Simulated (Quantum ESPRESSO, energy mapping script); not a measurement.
**Fe: energy mapping under PBE, QE, GBRV (isotropic strain to volume × 0.955)**

Aim: the exchange couplings of Fe from the energies of a few collinear orders, and the ordering temperature that they give.

Program: Quantum ESPRESSO 7.5. Level of theory: PBE; plane waves, collinear spin, no spin–orbit coupling. Results are calculated unless marked as measured.

The database entry behind the starting cell differs from later determinations by our own check (an axis about 0.7 % long against later determinations), so it need not match the best structure at ambient conditions.

### 1. Starting point

It takes space group Im-3m (No. 229, cubic). The conventional cell has a = 2.842 Å, b = 2.842 Å, c = 2.842 Å, α = 90.00°, β = 90.00°, γ = 90.00°. Fe has 8 Fe at 2.46 Å nearest.

Coordinates:

```cif
data_structure
_symmetry_space_group_name_H-M 'P 1'
_symmetry_Int_Tables_number 1
_cell_length_a 2.4613
_cell_length_b 2.4613
_cell_length_c 2.4613
_cell_angle_alpha 109.471
_cell_angle_beta 109.471
_cell_angle_gamma 109.471
_cell_volume 11.48
loop_
_atom_site_label
_atom_site_type_symbol
_atom_site_fract_x
_atom_site_fract_y
_atom_site_fract_z
_atom_site_occupancy
Fe1 Fe 0.00000 0.00000 0.00000 1
```

This cell differs from the given one by: isotropic strain to volume × 0.955. Atoms follow the cell and are not relaxed.

No correction acts on the open shell here, which makes this the cheap baseline. These runs use Quantum ESPRESSO.

### 2. Order 1: parallel, cell A of 2 atoms

Each cell gets its own parallel run on the same mesh, so that most of the mesh error cancels in the differences.

The potential files are GBRV's for PBE; pw.x takes the functional from them.

Contents of pw.in:

```
&control
  calculation = 'scf'
  prefix = 'pw'
  outdir = './tmp/'
  pseudo_dir = './pseudo/'
  verbosity = 'low'
/
&system
  ibrav = 0
  nat = 2
  ntyp = 1
  ecutwfc = 45
  ecutrho = 360
  nbnd = 30
  occupations = 'smearing'
  smearing = 'fd'
  degauss = 0.00734986
  nspin = 2
  starting_magnetization(1) = 0.1750
/
&electrons
  conv_thr = 5.0e-09
  electron_maxstep = 120
  mixing_beta = 0.3
  mixing_mode = 'plain'
/
ATOMIC_SPECIES
  Fe 55.8450 Fe.upf
CELL_PARAMETERS angstrom
  -1.42102196 1.42102196 1.42102196
  1.42102196 -1.42102196 1.42102196
  2.84204391 2.84204391 0.00000000
ATOMIC_POSITIONS crystal
  Fe 0.00000000 0.00000000 0.00000000
  Fe 0.50000000 0.50000000 0.50000000
K_POINTS automatic
  14 14 8 0 0 0
```

Command:

```sh
$ OMP_NUM_THREADS=1 mpirun -n 4 pw.x -nk 4 -in pw.in > pw.out
```

Log:

```text
Program PWSCF v.7.5 starts
[...]
unit-cell volume          =     154.9134 (a.u.)^3
     number of atoms/cell      =            2
[...]
number of electrons       =        32.00
     number of Kohn-Sham states=           30
     kinetic-energy cutoff     =      45.0000  Ry
     charge density cutoff     =     360.0000  Ry
     scf convergence threshold =      5.0E-09
[...]
Exchange-correlation=  SLA  PW   PBX  PBC
[...]
atomic species   magnetization
[...]
8 Sym. Ops., with inversion, found
[...]
number of k points=   285  Fermi-Dirac smearing, width (Ry)=  0.0073
[...]
iteration #  1     ecut=    45.00 Ry     beta= 0.30
[...]
total energy              =    -499.76150905 Ry
     estimated scf accuracy    <       4.64688488 Ry
     total magnetization       =     3.90 Bohr mag/cell
     absolute magnetization    =     3.90 Bohr mag/cell
     iteration #  2     ecut=    45.00 Ry     beta= 0.30
[...]
total energy              =    -500.67540139 Ry
     estimated scf accuracy    <       0.07263218 Ry
     total magnetization       =     4.80 Bohr mag/cell
     absolute magnetization    =     4.87 Bohr mag/cell
     iteration #  3     ecut=    45.00 Ry     beta= 0.30
[...]
total energy              =    -500.69385818 Ry
     estimated scf accuracy    <       0.00648107 Ry
     total magnetization       =     4.61 Bohr mag/cell
     absolute magnetization    =     4.72 Bohr mag/cell
     iteration #  4     ecut=    45.00 Ry     beta= 0.30
[...]
total energy              =    -500.69454458 Ry
     estimated scf accuracy    <       0.00423998 Ry
     total magnetization       =     4.56 Bohr mag/cell
     absolute magnetization    =     4.76 Bohr mag/cell
     iteration #  5     ecut=    45.00 Ry     beta= 0.30
[...]
total energy              =    -500.69606810 Ry
     estimated scf accuracy    <       0.00139281 Ry
     total magnetization       =     4.49 Bohr mag/cell
     absolute magnetization    =     4.72 Bohr mag/cell
     iteration #  6     ecut=    45.00 Ry     beta= 0.30
[...]
total energy              =    -500.69589657 Ry
     estimated scf accuracy    <       0.00080660 Ry
     total magnetization       =     4.49 Bohr mag/cell
     absolute magnetization    =     4.72 Bohr mag/cell
     iteration #  7     ecut=    45.00 Ry     beta= 0.30
[...]
total energy              =    -500.69607211 Ry
     estimated scf accuracy    <       0.00012123 Ry
     total magnetization       =     4.49 Bohr mag/cell
     absolute magnetization    =     4.74 Bohr mag/cell
     iteration #  8     ecut=    45.00 Ry     beta= 0.30
[...]
total energy              =    -500.69609527 Ry
     estimated scf accuracy    <       0.00000179 Ry
     total magnetization       =     4.49 Bohr mag/cell
     absolute magnetization    =     4.73 Bohr mag/cell
     iteration #  9     ecut=    45.00 Ry     beta= 0.30
[...]
total energy              =    -500.69609616 Ry
     estimated scf accuracy    <       0.00000009 Ry
     total magnetization       =     4.48 Bohr mag/cell
     absolute magnetization    =     4.74 Bohr mag/cell
     iteration # 10     ecut=    45.00 Ry     beta= 0.30
[...]
total energy              =    -500.69609623 Ry
     estimated scf accuracy    <       0.00000004 Ry
     total magnetization       =     4.48 Bohr mag/cell
     absolute magnetization    =     4.74 Bohr mag/cell
     iteration # 11     ecut=    45.00 Ry     beta= 0.30
[...]
Magnetic moment per site  (integrated on atomic sphere of radius R)
     atom   1 (R=0.412)  charge= 14.3983  magn=  2.2946
     atom   2 (R=0.412)  charge= 14.3975  magn=  2.2946
     End of self-consistent calculation
     Number of k-points >= 100: set verbosity='high' to print the bands.
     the Fermi energy is    17.9696 ev
!    total energy              =    -500.69609630 Ry
     estimated scf accuracy    <          4.3E-09 Ry
     smearing contrib. (-TS)   =      -0.00462509 Ry
     internal energy E=F+TS    =    -500.69147122 Ry
     The total energy is F=E-TS. E is the sum of the following terms:
     one-electron contribution =    -228.64346739 Ry
     hartree contribution      =     133.33237476 Ry
     xc contribution           =     -58.44369319 Ry
     ewald contribution        =    -346.93668540 Ry
     total magnetization       =     4.48 Bohr mag/cell
     absolute magnetization    =     4.73 Bohr mag/cell
     convergence has been achieved in  11 iterations
=------------------------------------------------------------------------------=
   JOB DONE.
=------------------------------------------------------------------------------=
```

Run time: 32 s. Hardware: 4 MPI ranks of Arm Neoverse V2, shared host; peak memory 0.47 GiB.

Spin moment in the sphere by atom:

| atom | spin moment in the sphere (μB) |
| --- | --- |
| Fe1 | 2.29 |
| Fe2 | 2.29 |

The run ends ferromagnetic.

### 3. Compensated +− start in cell A (2 atoms)

This order reverses 4 of the 8 neighbours at 2.46 Å, 4 of the 6 neighbours at 2.84 Å and 8 of the 12 neighbours at 4.02 Å, counted for an average magnetic atom.

Changes to pw.in since step 2:

```diff
@@ -10,6 +10,6 @@
   nat = 2
-  ntyp = 1
+  ntyp = 2
   ecutwfc = 45
   ecutrho = 360
-  nbnd = 30
+  nbnd = 27
   occupations = 'smearing'
@@ -19,2 +19,3 @@
   starting_magnetization(1) = 0.1750
+  starting_magnetization(2) = -0.1750
 /
@@ -27,3 +28,4 @@
 ATOMIC_SPECIES
-  Fe 55.8450 Fe.upf
+  Fe1 55.8450 Fe.upf
+  Fe2 55.8450 Fe.upf
 CELL_PARAMETERS angstrom
@@ -33,4 +35,4 @@
 ATOMIC_POSITIONS crystal
-  Fe 0.00000000 0.00000000 0.00000000
-  Fe 0.50000000 0.50000000 0.50000000
+  Fe1 0.00000000 0.00000000 0.00000000
+  Fe2 0.50000000 0.50000000 0.50000000
 K_POINTS automatic
```

Log:

```text
[banner, memory and clock lines left out]
Program PWSCF v.7.5 starts
[...]
unit-cell volume          =     154.9134 (a.u.)^3
     number of atoms/cell      =            2
[...]
number of electrons       =        32.00
     number of Kohn-Sham states=           27
     kinetic-energy cutoff     =      45.0000  Ry
     charge density cutoff     =     360.0000  Ry
     scf convergence threshold =      5.0E-09
[...]
Exchange-correlation=  SLA  PW   PBX  PBC
[...]
atomic species   magnetization
[...]
8 Sym. Ops., with inversion, found
[...]
number of k points=   285  Fermi-Dirac smearing, width (Ry)=  0.0073
[...]
iteration #  1     ecut=    45.00 Ry     beta= 0.30
[...]
total energy              =    -499.72709674 Ry
     estimated scf accuracy    <       4.73489543 Ry
     total magnetization       =     0.00 Bohr mag/cell
     absolute magnetization    =     3.78 Bohr mag/cell
     iteration #  2     ecut=    45.00 Ry     beta= 0.30
[...]
total energy              =    -500.64900465 Ry
     estimated scf accuracy    <       0.05973898 Ry
     total magnetization       =    -0.00 Bohr mag/cell
     absolute magnetization    =     4.63 Bohr mag/cell
     iteration #  3     ecut=    45.00 Ry     beta= 0.30
[...]
total energy              =    -500.66193496 Ry
     estimated scf accuracy    <       0.00709487 Ry
     total magnetization       =     0.00 Bohr mag/cell
     absolute magnetization    =     4.54 Bohr mag/cell
[...]
total energy              =    -500.66380943 Ry
[...]
iteration # 13     ecut=    45.00 Ry     beta= 0.30
[...]
total energy              =    -500.66380948 Ry
     estimated scf accuracy    <       0.00000002 Ry
     total magnetization       =     0.00 Bohr mag/cell
     absolute magnetization    =     4.27 Bohr mag/cell
     iteration # 14     ecut=    45.00 Ry     beta= 0.30
[...]
Magnetic moment per site  (integrated on atomic sphere of radius R)
     atom   1 (R=0.412)  charge= 14.3922  magn=  2.0652
     atom   2 (R=0.412)  charge= 14.3914  magn= -2.0650
     End of self-consistent calculation
     Number of k-points >= 100: set verbosity='high' to print the bands.
     the Fermi energy is    18.3009 ev
!    total energy              =    -500.66380951 Ry
     estimated scf accuracy    <          3.5E-10 Ry
     smearing contrib. (-TS)   =      -0.00750456 Ry
     internal energy E=F+TS    =    -500.65630495 Ry
     The total energy is F=E-TS. E is the sum of the following terms:
     one-electron contribution =    -228.44923140 Ry
     hartree contribution      =     133.09091433 Ry
     xc contribution           =     -58.36130249 Ry
     ewald contribution        =    -346.93668540 Ry
     total magnetization       =     0.00 Bohr mag/cell
     absolute magnetization    =     4.27 Bohr mag/cell
     convergence has been achieved in  14 iterations
```

It took 35 s on 4 MPI ranks; peak memory 0.45 GiB.

Spin moment in the sphere by atom:

| atom | spin moment in the sphere (μB) |
| --- | --- |
| Fe1 | 2.07 |
| Fe2 | -2.06 |

The run ends antiferromagnetic, 229.44 meV a magnetic atom above the parallel order of its cell (energies taken at zero occupation width, not the printed F).

### 4. Run 3 (parallel; cell B, 2 atoms)

The parallel order again, as the reference for this cell.

This run holds the same structure in another cell (a 2.461 → 2.842 Å, b 2.461 → 2.842 Å, c 4.019 → 2.842 Å, γ 109.5 → 90.0°).

Contents of pw.in:

```
&control
  calculation = 'scf'
  prefix = 'pw'
  outdir = './tmp/'
  pseudo_dir = './pseudo/'
  verbosity = 'low'
/
&system
  ibrav = 0
  nat = 2
  ntyp = 1
  ecutwfc = 45
  ecutrho = 360
  nbnd = 30
  occupations = 'smearing'
  smearing = 'fd'
  degauss = 0.00734986
  nspin = 2
  starting_magnetization(1) = 0.1750
/
&electrons
  conv_thr = 5.0e-09
  electron_maxstep = 120
  mixing_beta = 0.3
  mixing_mode = 'plain'
/
ATOMIC_SPECIES
  Fe 55.8450 Fe.upf
CELL_PARAMETERS angstrom
  0.00000000 -2.84204391 0.00000000
  -2.84204391 0.00000000 0.00000000
  0.00000000 0.00000000 -2.84204391
ATOMIC_POSITIONS crystal
  Fe 0.50000000 0.50000000 0.50000000
  Fe 0.00000000 0.00000000 0.00000000
K_POINTS automatic
  11 11 11 0 0 0
```

Log:

```text
[banner, memory and clock lines left out]
Program PWSCF v.7.5 starts
[...]
unit-cell volume          =     154.9134 (a.u.)^3
     number of atoms/cell      =            2
[...]
number of electrons       =        32.00
     number of Kohn-Sham states=           30
     kinetic-energy cutoff     =      45.0000  Ry
     charge density cutoff     =     360.0000  Ry
[...]
internal energy E=F+TS    =    -500.69109907 Ry
     The total energy is F=E-TS. E is the sum of the following terms:
     one-electron contribution =    -228.64012968 Ry
     hartree contribution      =     133.32953127 Ry
     xc contribution           =     -58.44381444 Ry
     ewald contribution        =    -346.93668621 Ry
     total magnetization       =     4.49 Bohr mag/cell
     absolute magnetization    =     4.74 Bohr mag/cell
     convergence has been achieved in  11 iterations
[key lines of the parts left out:]
!    total energy              =    -500.69592580 Ry
the Fermi energy is    17.9682 ev
```

Run time: 9.2 s. Hardware: 4 MPI ranks; peak memory 0.3 GiB; 37 s of CPU time.

The run ends ferromagnetic. For each magnetic atom its energy differs from the parallel run of the first cell by 1.85 meV, an error that one common reference would have brought in.

### 5. Compensated +− start in cell B (2 atoms)

This order reverses 8 of the 8 neighbours at 2.46 Å, 0 of the 6 neighbours at 2.84 Å and 0 of the 12 neighbours at 4.02 Å, counted for an average magnetic atom.

Changes to pw.in since step 4:

```diff
@@ -10,6 +10,6 @@
   nat = 2
-  ntyp = 1
+  ntyp = 2
   ecutwfc = 45
   ecutrho = 360
-  nbnd = 30
+  nbnd = 27
   occupations = 'smearing'
@@ -19,2 +19,3 @@
   starting_magnetization(1) = 0.1750
+  starting_magnetization(2) = -0.1750
 /
@@ -27,3 +28,4 @@
 ATOMIC_SPECIES
-  Fe 55.8450 Fe.upf
+  Fe1 55.8450 Fe.upf
+  Fe2 55.8450 Fe.upf
 CELL_PARAMETERS angstrom
@@ -33,4 +35,4 @@
 ATOMIC_POSITIONS crystal
-  Fe 0.50000000 0.50000000 0.50000000
-  Fe 0.00000000 0.00000000 0.00000000
+  Fe1 0.50000000 0.50000000 0.50000000
+  Fe2 0.00000000 0.00000000 0.00000000
 K_POINTS automatic
```

Log:

```text
[banner, memory and clock lines left out]
Program PWSCF v.7.5 starts
[...]
unit-cell volume          =     154.9134 (a.u.)^3
     number of atoms/cell      =            2
[...]
number of electrons       =        32.00
     number of Kohn-Sham states=           27
     kinetic-energy cutoff     =      45.0000  Ry
     charge density cutoff     =     360.0000  Ry
[...]
internal energy E=F+TS    =    -500.61706998 Ry
     The total energy is F=E-TS. E is the sum of the following terms:
     one-electron contribution =    -228.51640465 Ry
     hartree contribution      =     133.13150372 Ry
     xc contribution           =     -58.29548284 Ry
     ewald contribution        =    -346.93668621 Ry
     total magnetization       =     0.00 Bohr mag/cell
     absolute magnetization    =     3.49 Bohr mag/cell
     convergence has been achieved in  14 iterations
[key lines of the parts left out:]
!    total energy              =    -500.63020488 Ry
the Fermi energy is    18.2784 ev
```

Wall time 11 s (4 MPI ranks); peak memory 0.31 GiB.

The run ends antiferromagnetic, 475.35 meV a magnetic atom above the parallel order of its cell (energies taken at zero occupation width, not the printed F).

### 6. Order 5: parallel, cell C of 3 atoms

A new cell needs its own zero of energy.

Contents of pw.in:

```
&control
  calculation = 'scf'
  prefix = 'pw'
  outdir = './tmp/'
  pseudo_dir = './pseudo/'
  verbosity = 'low'
/
&system
  ibrav = 0
  nat = 3
  ntyp = 1
  ecutwfc = 45
  ecutrho = 360
  nbnd = 43
  occupations = 'smearing'
  smearing = 'fd'
  degauss = 0.00734986
  nspin = 2
  starting_magnetization(1) = 0.1750
/
&electrons
  conv_thr = 7.5e-09
  electron_maxstep = 120
  mixing_beta = 0.3
  mixing_mode = 'plain'
/
ATOMIC_SPECIES
  Fe 55.8450 Fe.upf
CELL_PARAMETERS angstrom
  -1.42102196 1.42102196 1.42102196
  0.00000000 -2.84204391 2.84204391
  2.84204391 2.84204391 0.00000000
ATOMIC_POSITIONS crystal
  Fe 0.00000000 0.00000000 0.00000000
  Fe 0.66666667 0.66666667 0.33333333
  Fe 0.33333333 0.33333333 0.66666667
K_POINTS automatic
  13 9 9 0 0 0
```

Log:

```text
[banner, memory and clock lines left out]
Program PWSCF v.7.5 starts
[...]
unit-cell volume          =     232.3701 (a.u.)^3
     number of atoms/cell      =            3
[...]
number of electrons       =        48.00
     number of Kohn-Sham states=           43
     kinetic-energy cutoff     =      45.0000  Ry
     charge density cutoff     =     360.0000  Ry
[...]
internal energy E=F+TS    =    -751.03672391 Ry
     The total energy is F=E-TS. E is the sum of the following terms:
     one-electron contribution =    -342.95613190 Ry
     hartree contribution      =     199.98844893 Ry
     xc contribution           =     -87.66401223 Ry
     ewald contribution        =    -520.40502870 Ry
     total magnetization       =     6.72 Bohr mag/cell
     absolute magnetization    =     7.10 Bohr mag/cell
     convergence has been achieved in  13 iterations
[key lines of the parts left out:]
!    total energy              =    -751.04388284 Ry
the Fermi energy is    17.9726 ev
```

It took 52 s on 4 MPI ranks; peak memory 0.5 GiB; 3.4 min of CPU time.

The run ends ferromagnetic. For each magnetic atom its energy differs from the parallel run of the first cell by 1.69 meV, an error that one common reference would have brought in.

### 7. Run 6 (uncompensated ++−; cell C, 3 atoms)

This order reverses 4 of the 8 neighbours at 2.46 Å, 4 of the 6 neighbours at 2.84 Å and 4 of the 12 neighbours at 4.02 Å, counted for an average magnetic atom.

Contents of pw.in:

```
&control
  calculation = 'scf'
  prefix = 'pw'
  outdir = './tmp/'
  pseudo_dir = './pseudo/'
  verbosity = 'low'
/
&system
  ibrav = 0
  nat = 3
  ntyp = 2
  ecutwfc = 45
  ecutrho = 360
  nbnd = 40
  occupations = 'smearing'
  smearing = 'fd'
  degauss = 0.00734986
  nspin = 2
  starting_magnetization(1) = 0.1750
  starting_magnetization(2) = -0.1750
/
&electrons
  conv_thr = 7.5e-09
  electron_maxstep = 120
  mixing_beta = 0.3
  mixing_mode = 'plain'
/
ATOMIC_SPECIES
  Fe1 55.8450 Fe.upf
  Fe2 55.8450 Fe.upf
CELL_PARAMETERS angstrom
  -1.42102196 1.42102196 1.42102196
  0.00000000 -2.84204391 2.84204391
  2.84204391 2.84204391 0.00000000
ATOMIC_POSITIONS crystal
  Fe1 0.00000000 0.00000000 0.00000000
  Fe1 0.66666667 0.66666667 0.33333333
  Fe2 0.33333333 0.33333333 0.66666667
K_POINTS automatic
  13 9 9 0 0 0
```

Log:

```text
[banner, memory and clock lines left out]
Program PWSCF v.7.5 starts
[...]
unit-cell volume          =     232.3701 (a.u.)^3
     number of atoms/cell      =            3
[...]
number of electrons       =        48.00
     number of Kohn-Sham states=           40
     kinetic-energy cutoff     =      45.0000  Ry
     charge density cutoff     =     360.0000  Ry
[...]
internal energy E=F+TS    =    -750.99128445 Ry
     The total energy is F=E-TS. E is the sum of the following terms:
     one-electron contribution =    -342.70694528 Ry
     hartree contribution      =     199.66617385 Ry
     xc contribution           =     -87.54548431 Ry
     ewald contribution        =    -520.40502870 Ry
     total magnetization       =     1.59 Bohr mag/cell
     absolute magnetization    =     6.39 Bohr mag/cell
     convergence has been achieved in  16 iterations
[key lines of the parts left out:]
!    total energy              =    -751.00098210 Ry
the Fermi energy is    18.2216 ev
```

Elapsed: 67 s, on 4 MPI ranks; peak memory 0.5 GiB; 4.5 min of CPU time.

The run ends ferrimagnetic, 200.32 meV a magnetic atom above the parallel order of its cell (energies taken at zero occupation width, not the printed F).

(Part 1 of 2 ends here.)

[Logs and program files are shortened in this print: banners, set-up blocks, solver, clock and traceback lines can be left out without a mark of their own.]

[Logs are printed without paths, hosts, clocks, repeated set-up lines and the standing remarks that a program may print on its own settings, such as how far it seeks lower states.]

[Hosts, paths, dates, database ids (printed as entryN), source tags and the programs' standing remarks are cut or masked in the printed files.]

[Where a cell is said to come from a database of computed structures, the database is the Materials Project.]
